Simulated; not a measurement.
## Si(111) with OH on 75 % of the top atoms and H on the rest: bands and core levels

What would XPS and angle-resolved spectra of Si(111) with OH on 75 % of the top atoms and H on the rest look like?

Calculated with an electronic-structure code; DFT, PBE, plane-wave PAW, scalar-relativistic; PAW set soft_1.

## Step 1: The structure

The cell holds 35 atoms: 8 H, 3 O and 24 Si. Its edges and angles: a = 7.679 Å, b = 7.679 Å, c = 24.634 Å, α = 90.0°, β = 90.0°, γ = 60.0°. It derives from Si. How the cell was made: terminated face; group: OH; share of top atoms: 0.75; rest: H; oxygen in back bonds: 0; lower face: H. Regions: ad, 7 atoms (3 O and 4 H); L1, 4 atoms (4 Si); L2, 4 atoms (4 Si); L3, 4 atoms (4 Si); mid, 4 atoms (4 Si); rest, 12 atoms (8 Si and 4 H). Vacuum lies along c.

## Step 2: Relaxing the atoms

The cut or typed positions aren't at rest, and spectra shift with geometry, so the relaxation comes first. 12 atoms are held to stand for the bulk. A dipole correction cancels the field between unlike faces.

Input file input.yaml:

```yaml
crystal:
  lattice:
    - [7.6791796437, 0.0, 0.0]
    - [3.8395898218, 6.6503646517, 0.0]
    - [0.0, 0.0, 24.6337769138]
  atoms:
    - { symbol: H, position: [0.114595574, 0.0, 0.715837323] }
    - { symbol: H, position: [0.614595574, 0.0, 0.715837323] }
    - { symbol: H, position: [0.114595574, 0.5, 0.715837323] }
    - { symbol: O, position: [0.0, 0.0, 0.699599455] }
    - { symbol: O, position: [0.5, 0.0, 0.699599455] }
    - { symbol: O, position: [0.0, 0.5, 0.699599455] }
    - { symbol: H, position: [0.5, 0.5, 0.685391322] }
    - { symbol: Si, position: [0.0, 0.0, 0.629776626] }
    - { symbol: Si, position: [0.5, 0.0, 0.629776626] }
    - { symbol: Si, position: [0.0, 0.5, 0.629776626] }
    - { symbol: Si, position: [0.5, 0.5, 0.629776626] }
    - { symbol: Si, position: [0.833333333, 0.333333333, 0.597960434] }
    - { symbol: Si, position: [0.333333333, 0.333333333, 0.597960434] }
    - { symbol: Si, position: [0.833333333, 0.833333333, 0.597960434] }
    - { symbol: Si, position: [0.333333333, 0.833333333, 0.597960434] }
    - { symbol: Si, position: [0.833333333, 0.333333333, 0.502511856] }
    - { symbol: Si, position: [0.333333333, 0.333333333, 0.502511856] }
    - { symbol: Si, position: [0.833333333, 0.833333333, 0.502511856] }
    - { symbol: Si, position: [0.333333333, 0.833333333, 0.502511856] }
    - { symbol: Si, position: [0.166666667, 0.166666667, 0.470695663] }
    - { symbol: Si, position: [0.666666667, 0.166666667, 0.470695663] }
    - { symbol: Si, position: [0.166666667, 0.666666667, 0.470695663] }
    - { symbol: Si, position: [0.666666667, 0.666666667, 0.470695663] }
    - { symbol: Si, position: [0.166666667, 0.166666667, 0.375247085] }
    - { symbol: Si, position: [0.666666667, 0.166666667, 0.375247085] }
    - { symbol: Si, position: [0.166666667, 0.666666667, 0.375247085] }
    - { symbol: Si, position: [0.666666667, 0.666666667, 0.375247085] }
    - { symbol: Si, position: [0.0, 0.0, 0.343430893] }
    - { symbol: Si, position: [0.5, 0.0, 0.343430893] }
    - { symbol: Si, position: [0.0, 0.5, 0.343430893] }
    - { symbol: Si, position: [0.5, 0.5, 0.343430893] }
    - { symbol: H, position: [0.0, 0.0, 0.284162677] }
    - { symbol: H, position: [0.5, 0.0, 0.284162677] }
    - { symbol: H, position: [0.0, 0.5, 0.284162677] }
    - { symbol: H, position: [0.5, 0.5, 0.284162677] }
kpoints:
  mp_grid: { grid: [3, 3, 1] }
scf:
  occupations: { method: fermi_dirac, width: 0.02 }
  n_extra_bands: 25
hamiltonian:
  xc: pbe
  pseudopotentials: { kind: paw, paw: { folder: soft_1 } }
output:
  forces: true
  write_potential: true
  volumetric_format: []
efield:
  axis: 3
  dipole_correction: true
relax:
  f_tol: 0.03
  max_steps: 70
  constraints: [{ sites: [23, 24, 25, 26, 27, 28, 29, 30, 31, 32, 33, 34] }]
```

Run with:

```
dft run input.yaml --threads 4 --pin off --max-ram 11264MiB --backend cpu --events-out ev --progress --plain --runs-dir out
```

Numbers of over 12 decimals in the logs are rounded to 6 here.

Output:

```text
scf.n_extra_bands = 25 over 61 filled bands (N_el = 122.0): the run solves 86 bands
Engine: dft, x86_64-unknown-linux-gnu
Pseudopotentials: kind: paw
Pseudopotential: H, paw, valence charge 1, recommended cutoff 420 eV (normal), soft_1/H.paw
Pseudopotential: O, paw, valence charge 6, recommended cutoff 420 eV (normal), soft_1/O.paw
Pseudopotential: Si, paw, valence charge 4, recommended cutoff 420 eV (normal), soft_1/Si.paw
Functional definition: PBE
  parameter kappa = 0.804
  parameter beta = 0.066725
  exchange = pbe_x(kappa = kappa, mu = beta*pi^2/3)
  correlation = pbe_c(beta = beta)
Crystal: 35 atoms, lattice volume = 1258.031 Å³
Basis set: ecut = 420 eV, 24545 PW (Γ), exchange–correlation on 108×108×360 points (8 copies of the dense FFT grid, shifted against one another)
Bands: 86, of which v1, the nominal top of the filled ones, is band 61 counted from 1 (60 counted from 0)
Symmetry: 1 space group operations
Space group: P1 (ITA 1), of the structure as read, at distance tolerance 1.1e-4 Å
k-points: 5 of 9 (time reversal used)
Non-local potential: H, projectors of the file, l = 0: 2, l = 1: 1
Non-local potential: O, projectors of the file, l = 0: 2, l = 1: 2, l = 2: 1
Non-local potential: Si, projectors of the file, l = 0: 2, l = 1: 2, l = 2: 1
PAW form: soft (Blöchl's): semilocal exchange-correlation on the pseudo side does not see the compensation charge
PAW one-centre angular grid: H, 110 points (default); XC on 64 Gauss nodes
PAW one-centre angular grid: O, 110 points (default); XC on 64 Gauss nodes
PAW one-centre angular grid: Si, 110 points (default); XC on 64 Gauss nodes
Initial density: superposition of atomic densities (neutral atoms: chi_scale 0, normalization atom)
Initial wavefunctions: pseudopotential atomic-orbital guess
Functional: x = pbe(κ = 0.804, μ = 0.219515), c = pbe(β = 0.066725)
SCF iter   1: F=—  HF=-17097.837770 eV  |F-HF|=—  |Δ(HF+E_count)|=         —  Δρ=5.13e-2  dr2=3.14e1  ethr=3.10e-3  p=0.000 e·Å  D=2.28e-7 V/Å  ΔV_dip=-0.00 eV  dr2_dipole=7.26e-2  V_vac-E_F(+/−)=6.29/6.29 eV  ⟨swp⟩=9.8  Hψ=2714  notcnv=0  defer=30
efield: sawtooth ramp at fractional position 0.9500 (placed from the atoms, in the widest stretch of the axis that holds none; the zero of the levels goes with the place), width 0.1000; the density the first Hamiltonian is built on has a dipole p = 0.000 e·Å; the dipole correction subtracts the counter field D = 2.28e-7 V/Å, which shifts the + side's vacuum level by -0.00 eV against the − side's; the planar-averaged density in the ramp window peaks in size at 1.4e-6 e/Å³
preconditioner: auto → Resta (q_TF=auto, 1.849 Å⁻¹)  ε∞=2.7  [insulator: Δε(μ)=1.337 eV  Ē_g=8.551 eV  σ=0.020 eV  W_gap=1.00  n_scr=134 (ndim 8)  ℏωp=11.3 eV  f_vac=0.476  D(μ)=0.00/eV (n_scr^D=0)  ε∞_Penn≈2.7  vacuum switching on, ρ_ref=5.3e-3 e/Å³]
SCF iter   2: F=—  HF=-17090.637384 eV  |F-HF|=—  |Δ(HF+E_count)|=    7.20e0  Δρ=2.58e-2  dr2=6.81e0  ethr=3.10e-3  p=-0.184 e·Å  D=-2.65e-2 V/Å  ΔV_dip=0.65 eV  dr2_dipole=1.87e-1  V_vac-E_F(+/−)=6.07/5.42 eV  ⟨swp⟩=4.0  Hψ=1161  notcnv=0  defer=91
SCF iter   3: F=—  HF=-17089.481177 eV  |F-HF|=—  |Δ(HF+E_count)|=    1.16e0  Δρ=1.11e-2  dr2=2.06e0  ethr=3.10e-3  p=0.131 e·Å  D=1.89e-2 V/Å  ΔV_dip=-0.47 eV  dr2_dipole=2.19e-1  V_vac-E_F(+/−)=4.65/5.12 eV  ⟨swp⟩=3.0  Hψ=874  notcnv=0  defer=85
SCF iter   4: F=—  HF=-17089.167556 eV  |F-HF|=—  |Δ(HF+E_count)|=   3.14e-1  Δρ=2.32e-3  dr2=6.42e-1  ethr=1.69e-3  p=-0.262 e·Å  D=-3.77e-2 V/Å  ΔV_dip=0.93 eV  dr2_dipole=3.00e-1  V_vac-E_F(+/−)=4.81/3.88 eV  ⟨swp⟩=3.8  Hψ=908  notcnv=0  defer=86
SCF iter   5: F=—  HF=-17089.078814 eV  |F-HF|=—  |Δ(HF+E_count)|=   8.87e-2  Δρ=1.35e-3  dr2=2.41e-2  ethr=5.26e-4  p=-0.037 e·Å  D=-5.29e-3 V/Å  ΔV_dip=0.13 eV  dr2_dipole=8.08e-4  V_vac-E_F(+/−)=4.38/4.25 eV  ⟨swp⟩=4.2  Hψ=648  notcnv=0  defer=84
SCF iter   6: F=—  HF=-17089.088692 eV  |F-HF|=—  |Δ(HF+E_count)|=   9.88e-3  Δρ=5.25e-4  dr2=5.17e-3  ethr=1.98e-5  p=-0.051 e·Å  D=-7.31e-3 V/Å  ΔV_dip=0.18 eV  dr2_dipole=1.47e-5  V_vac-E_F(+/−)=4.30/4.12 eV  ⟨swp⟩=4.0  Hψ=709  notcnv=0  defer=80
SCF iter   7: F=—  HF=-17089.090767 eV  |F-HF|=—  |Δ(HF+E_count)|=   2.07e-3  Δρ=1.58e-4  dr2=5.17e-4  ethr=4.24e-6  p=-0.045 e·Å  D=-6.50e-3 V/Å  ΔV_dip=0.16 eV  dr2_dipole=6.26e-5  V_vac-E_F(+/−)=4.27/4.11 eV  ⟨swp⟩=2.4  Hψ=722  notcnv=0  defer=80
SCF iter   8: F=—  HF=-17089.090873 eV  |F-HF|=—  |Δ(HF+E_count)|=   1.07e-4  Δρ=4.57e-5  dr2=3.87e-5  ethr=4.24e-7  p=-0.049 e·Å  D=-7.03e-3 V/Å  ΔV_dip=0.17 eV  dr2_dipole=8.46e-7  V_vac-E_F(+/−)=4.27/4.09 eV  ⟨swp⟩=2.0  Hψ=618  notcnv=0  defer=80
SCF iter   9: F=-17089.090890 eV  HF=-17089.090890 eV  |F-HF|=2.31e-7  |Δ(HF+E_count)|=   1.71e-5  Δρ=1.51e-5  dr2=3.18e-6  ethr=1.84e-8  p=-0.049 e·Å  D=-6.98e-3 V/Å  ΔV_dip=0.17 eV  dr2_dipole=1.59e-7  V_vac-E_F(+/−)=4.26/4.09 eV  ⟨swp⟩=14.0  Hψ=4280  notcnv=0
SCF 1 converged in 9 iterations: F = -17089.090890 eV  dr2 = 3.18e-6
  greatest PAW one-centre occupation: 0.864 electrons in one spin orbital (limit 2), on the O atom at site 5 (counted from 0), in its partial waves of l = 0
relax step   1: F+E_penalty+E_count = -17089.09089007 eV  Δ(F+E_penalty+E_count) = +0.000e0 eV  max|allowed force component| = 2.885e0 eV/Å  Δτ_max = 0.0000 Å  (9 SCF iters, dr2 threshold 2.25e-5 eV, accepted)
Initial density: handed on by an earlier stage of this run
Initial wavefunctions: those handed on with the density
iter 1 solved again at ethr=3.70e-4 eV; its pass at ethr=3.10e-3 eV (dr2=4.51e-1 eV) is discarded
SCF iter   1: F=—  HF=-17089.363403 eV  |F-HF|=—  |Δ(HF+E_count)|=         —  Δρ=8.46e-3  dr2=4.55e-1  ethr=3.70e-4  p=-0.049 e·Å  D=-6.98e-3 V/Å  ΔV_dip=0.17 eV  dr2_dipole=2.05e-3  V_vac-E_F(+/−)=4.25/4.08 eV  ⟨swp⟩=2.0  Hψ=1965  notcnv=0  defer=80
efield: sawtooth ramp at fractional position 0.9500 (handed on by an earlier solve), width 0.1000; the density the first Hamiltonian is built on has a dipole p = -0.049 e·Å; the dipole correction subtracts the counter field D = -6.98e-3 V/Å, which shifts the + side's vacuum level by +0.17 eV against the − side's; the planar-averaged density in the ramp window peaks in size at 2.6e-6 e/Å³
preconditioner: auto → Resta (q_TF=auto, 1.849 Å⁻¹)  ε∞=3.0  [insulator: Δε(μ)=0.984 eV  Ē_g=8.017 eV  σ=0.020 eV  W_gap=1.00  n_scr=134 (ndim 8)  ℏωp=11.3 eV  f_vac=0.503  D(μ)=0.00/eV (n_scr^D=0)  ε∞_Penn≈3.0  vacuum switching on, ρ_ref=4.7e-3 e/Å³]
[...]
SCF iter   7: F=-17089.397631 eV  HF=-17089.397631 eV  |F-HF|=3.17e-8  |Δ(HF+E_count)|=   2.26e-8  Δρ=1.22e-6  dr2=1.52e-8  ethr=8.20e-11  p=0.035 e·Å  D=4.99e-3 V/Å  ΔV_dip=-0.12 eV  dr2_dipole=1.02e-10  V_vac-E_F(+/−)=3.94/4.06 eV  ⟨swp⟩=11.0  Hψ=3149  notcnv=0
SCF 12 converged in 7 iterations: F = -17089.397631 eV  dr2 = 1.52e-8
  greatest PAW one-centre occupation: 0.864 electrons in one spin orbital (limit 2), on the O atom at site 4 (counted from 0), in its partial waves of l = 0
relax step  12: F+E_penalty+E_count = -17089.39763056 eV  Δ(F+E_penalty+E_count) = -9.490e-5 eV  max|allowed force component| = 1.626e-2 eV/Å  Δτ_max = 0.0334 Å  (7 SCF iters, accepted)
NSCF: frozen V_eff on 5 k-points
the band table was solved once a step of the walk had ended and its energy, with any forces and stress, was formed, with the checks that follow a solve (3036 applications of the Hamiltonian). They found nothing against the state; the energy, forces and stress were not computed again (output.eigenvalues in the input reference)
WARN: The output density's exchange-correlation potential varies sharply where the density is thin. Do not read a vacuum level from v_tot or v_xc, or from such a field of the output density. On a cell that repeats whose density bears no net charge and no dipole along the vacuum's axis use v_es (v_loc + v_h of the components); under efield.dipole_correction with no amplitude use v_es + v_field, which holds any externa [...]
SCF converged after 7 iterations
Free energy (F): -17089.397631 eV
Harris-Foulkes:  -17089.397631 eV  (|F-HF|=3.17e-8)
Internal energy: -17089.397631 eV  (E = F + TS)
E sigma→0 (E₀):  -17089.397631 eV
Fermi energy:    0.391448 eV
Dipole field:    D = 0.004985 V/Å  (p = 0.034655 e·Å, saw-weighted, corrected)
Work function:   Φ+ = 3.9410 eV   Φ− = 4.0638 eV
Levels:          The Fermi level and band energies are counted from a zero that moves with the ramp; work functions are not
--- Per-component energies (eV) ---
  E_band       = -727.592497
  E_kinetic    = 1592.007511
  E_local      = -33918.743667  (includes V_loc(G=0)·N_el)
  E_nonlocal   = 709.588433
  E_hartree    = 16286.439432
  E_xc         = -1636.894432
  E_vxc        = -1506.006954  (∫ρ·V_xc dr)
  E_paw        = -12773.069993  (= ΣΔE_a)
  E_vpaw       = -177.021821  (= ΣTr[D̂ρ^β])
  E_aug_tail   = -0.004764  (compensation charges beyond the density's cutoff)
  E_efield     = 0.000086  (sawtooth field / dipole correction)
  E_vefield    = -0.289475  (∫n·V_field dr)
  E_ewald      = 12651.279764
  E_smearing   = -0.000000  (= −TS)
  E_closure    = 0.000000  (closes the sum)
  Σ components = -17089.397631   (vs F -17089.397631, Δ=0.00e0)
--- Forces (eV/Å), atoms counted from 1 ---
  atom   1  H      0.00158248    -0.00052911     0.00092921
  atom   2  H      0.00600926     0.00136838     0.00525501
  atom   3  H     -0.01102687    -0.00834447    -0.01196576
  atom   4  O      0.00020189     0.00317955     0.00080820
  atom   5  O     -0.00670867    -0.00293355     0.00603968
  atom   6  O      0.00983687     0.00588250     0.01626191
  atom   7  H     -0.00118061    -0.00029685     0.00154597
  atom   8  Si    -0.00244912    -0.00640174    -0.00030339
  atom   9  Si     0.00044895     0.00272685    -0.01283964
  atom  10  Si     0.00182022     0.00752865    -0.00525039
  atom  11  Si     0.00142570    -0.00077961    -0.00024295
  atom  12  Si     0.00083814     0.00060554     0.00565812
  atom  13  Si    -0.00127008    -0.00287735    -0.00098481
  atom  14  Si    -0.00039941    -0.00131931     0.00096186
  atom  15  Si     0.00078885     0.00301934    -0.00660072
  atom  16  Si     0.00081333    -0.00145150    -0.00188319
  atom  17  Si    -0.00059278     0.00068883     0.00156695
  atom  18  Si    -0.00197377     0.00184580    -0.00363836
  atom  19  Si     0.00151363    -0.00007839     0.00496121
  atom  20  Si     0.00069837     0.00019903    -0.00107658
  atom  21  Si    -0.00056728    -0.00108543     0.00030303
  atom  22  Si    -0.00036810    -0.00037067     0.00024755
  atom  23  Si     0.00013959     0.00117598    -0.00011070
  atom  24  Si    -0.01206050    -0.01137387    -0.06957418
  atom  25  Si     0.01441467     0.01418095    -0.08956971
  atom  26  Si     0.02981971     0.00699034    -0.08379636
  atom  27  Si    -0.03252648    -0.01215204    -0.06502165
  atom  28  Si    -0.00313221    -0.00140551     0.84183917
  atom  29  Si     0.00229587     0.00098450     0.85947964
  atom  30  Si     0.00135605     0.00011130     0.86670845
  atom  31  Si    -0.00028641     0.00109791     0.82754064
  atom  32  H     -0.00006156    -0.00013041    -0.77285230
  atom  33  H      0.00092565    -0.00079558    -0.77059894
  atom  34  H      0.00004556     0.00205254    -0.76982443
  atom  35  H     -0.00032666    -0.00136561    -0.77397822
  max |Σ_I F_I| component: 5.30e-5 eV/Å
--- Band table (eV; the first three rows and the last of 5) ---
  k-point 0: bands = [... 57 lower, -0.5942, -0.5440, -0.1592, -0.0989, 0.8980, 0.9019, 0.9106, 1.3593, ... 21 higher]
  k-point 1: bands = [... 57 lower, -1.4815, -1.1578, -1.0614, -0.5398, 1.0335, 1.6228, 1.6930, 1.7849, ... 21 higher]
  k-point 2: bands = [... 57 lower, -1.4913, -1.1509, -1.0581, -0.5358, 1.0328, 1.6202, 1.7036, 1.7879, ... 21 higher]
  k-point 4: bands = [... 57 lower, -1.7905, -1.4703, -1.4345, -1.3260, 1.9628, 2.0088, 2.1517, 2.4635, ... 21 higher]
--- Relaxed structure (12 steps of the walk, 11 accepted, 0 SCFs on fresh bases) ---
  F+E_penalty+E_count = -17089.39763056 eV   max|allowed force component| = 1.626e-2 eV/Å
  atoms:
    - { symbol: H, position: [0.035912, 0.048921, 0.720282] }
    - { symbol: H, position: [0.601724, 0.012101, 0.717007] }
    - { symbol: H, position: [0.028230, 0.581597, 0.717979] }
    - { symbol: O, position: [-0.021711, -0.017609, 0.699466] }
    - { symbol: O, position: [0.498666, -0.00706874, 0.699806] }
    - { symbol: O, position: [-0.00858944, 0.492766, 0.699553] }
    - { symbol: H, position: [0.498304, 0.496964, 0.691935] }
    - { symbol: Si, position: [-0.00448577, -0.0037943, 0.631147] }
    - { symbol: Si, position: [0.500283, -0.00146729, 0.631548] }
    - { symbol: Si, position: [-0.000746317, 0.497893, 0.631318] }
    - { symbol: Si, position: [0.498672, 0.498818, 0.630896] }
    - { symbol: Si, position: [0.832642, 0.331076, 0.599989] }
    - { symbol: Si, position: [0.332719, 0.331816, 0.599189] }
    - { symbol: Si, position: [0.831523, 0.829809, 0.598129] }
    - { symbol: Si, position: [0.331267, 0.833356, 0.600513] }
    - { symbol: Si, position: [0.833990, 0.332883, 0.503816] }
    - { symbol: Si, position: [0.333302, 0.333181, 0.503354] }
    - { symbol: Si, position: [0.833545, 0.832933, 0.502508] }
    - { symbol: Si, position: [0.332795, 0.834317, 0.504133] }
    - { symbol: Si, position: [0.166722, 0.166692, 0.471088] }
    - { symbol: Si, position: [0.666641, 0.167143, 0.471002] }
    - { symbol: Si, position: [0.167627, 0.666565, 0.471032] }
    - { symbol: Si, position: [0.665995, 0.666301, 0.471139] }
    - { symbol: Si, position: [0.166666667, 0.166667, 0.375247] }
    - { symbol: Si, position: [0.666667, 0.166667, 0.375247] }
    - { symbol: Si, position: [0.166667, 0.666667, 0.375247] }
    - { symbol: Si, position: [0.666667, 0.666667, 0.375247] }
    - { symbol: Si, position: [0.0, 0.0, 0.343431] }
    - { symbol: Si, position: [0.500000, 0.0, 0.343431] }
    - { symbol: Si, position: [-2.7755575615628914e-17, 0.500000, 0.343431] }
    - { symbol: Si, position: [0.500000, 0.500000, 0.343431] }
    - { symbol: H, position: [0.0, 0.0, 0.284162677] }
    - { symbol: H, position: [0.500000, 0.0, 0.284162677] }
    - { symbol: H, position: [-2.7755575615628914e-17, 0.500000, 0.284162677] }
    - { symbol: H, position: [0.500000, 0.500000, 0.284162677] }
```

Elapsed: 3.9 min, on 4 threads of Intel Xeon at 2.70GHz, shared host; peak memory 2.4 GiB; 14 min of CPU time.

The steps of the relaxation:

```csv
step,energy less that of the first step (eV),largest force component (eV/Å)
1,0.0000,2.8845
2,-0.1738,1.5995
3,-0.2569,0.7555
4,-0.2983,0.1109
5,-0.3025,0.0618
6,-0.3050,0.0284
7,-0.2993,0.5487
8,-0.3059,0.0526
9,-0.3060,0.1212
10,-0.3064,0.0571
11,-0.3066,0.0055
12,-0.3067,0.0163
```

Relaxation step 7 was tried and not accepted.

The atoms that moved most (Å):

```csv
atom,dx,dy,dz,length
H3,-0.350,0.543,0.053,0.648
H1,-0.416,0.325,0.109,0.540
O4,-0.234,-0.117,-0.003,0.262
H7,-0.025,-0.020,0.161,0.164
O6,-0.094,-0.048,-0.001,0.105
H2,-0.052,0.080,0.029,0.100
Si15,-0.016,0.000,0.063,0.065
Si8,-0.049,-0.025,0.034,0.065
```

Numbers from this step:

| Property | Result |
| --- | --- |
| free energy | -17089.3976 eV |
| Fermi energy | 0.3914 eV |
| symmetry operations | 1 |
| gap on the k-mesh | 0.9969 eV |
| ionisation potential, upper face | 4.431 eV |
| upper vacuum level less the lowest empty level (Kohn–Sham affinity) | 3.434 eV |
| ionisation potential, lower face | 4.554 eV |

The relaxation ends 8.8 meV an atom lower, with a largest force component of 0.016 eV/Å on the free atoms.

(Part 1 of 4 ends here.)

[Logs are printed without paths, hosts, clocks, repeated set-up lines and the standing remarks that a program may print on its own settings, such as how far it seeks lower states.]

[Hosts, paths, dates, database ids (printed as entryN), source tags and the programs' standing remarks are cut or masked in the printed files.]

[Maps of the electrostatic potential energy from the program leave out the sawtooth potential of an applied field or a dipole correction, so their vacuum need not be flat; work functions include it.]
